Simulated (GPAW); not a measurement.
Computed results, one entry a study.

## Near-edge structure at the Se K edge of zinc-blende (ZnSe)₁₋ₓ(CdSe)ₓ at x = 0.875

The cell holds 16 atoms: 7 Cd, 8 Se and 1 Zn. Cell: a = 8.488 Å, b = 8.488 Å, c = 8.488 Å, α = 60.0°, β = 60.0°, γ = 60.0°. 16-atom zinc-blende cell, 7 of 8 Zn sites taken by Cd at random, lattice constants typed for the ends and interpolated (Vegard), atoms relaxed.

```
method                        : X-ray absorption from dipole matrix elements to empty bands, plane-wave PAW revPBE (and 2 further levels or steps)
program                       : GPAW 26.7.0
settings of one run           : absorber element Se, edge K, core hole XCH, cutoff 400 eV, 3×3×3 k-mesh, smearing width 0.04 eV, charge keyword -1 e, hole distance 8.488 Å, k mesh spectrum 4×4×4, empty bands 221, core width tabulated 2.33 eV
cost                          : 6 runs, 35 min in all on 4 MPI ranks of Arm Neoverse V1, shared host (the runs of this entry)
absorber and edge             : Se K, atom 2 of the ground-state input (counted from 1)
surroundings                  : 2 Cd at 2.60 Å and 2 Cd at 2.61 Å (tetrahedral)
highest intensity below 24 eV : 6.4 eV above the zero, height 1.53
```

The Se K edge of atom 2, with 2 Cd at 2.60 Å and 2 Cd at 2.61 Å (tetrahedral), has its highest intensity of the first 24 eV at 6.4 eV above the zero, 1.5 times the mean level of the first 20 eV (Gaussian full width 2.33 eV up to 4 eV, rising linearly to 3.5 eV at 25 eV). The script folds with a Gaussian, whereas the core hole's own line is a Lorentzian, so the onset is too steep and the first peak too high.

[Logs are printed without paths, hosts, clocks, repeated set-up lines and the standing remarks that a program may print on its own settings, such as how far it seeks lower states.]

[Hosts, paths, dates, database ids (printed as entryN), source tags and the programs' standing remarks are cut or masked in the printed files.]

[Lists of maxima count a maximum above −3 eV only where it reaches 4 % of the highest in the window and stands out from its surroundings by 2 % of it (1.5 % where it reaches 55 %); shoulders and weaker maxima are passed over, and of the rest the first, up to two pre-edge ones and the few strongest are named.]
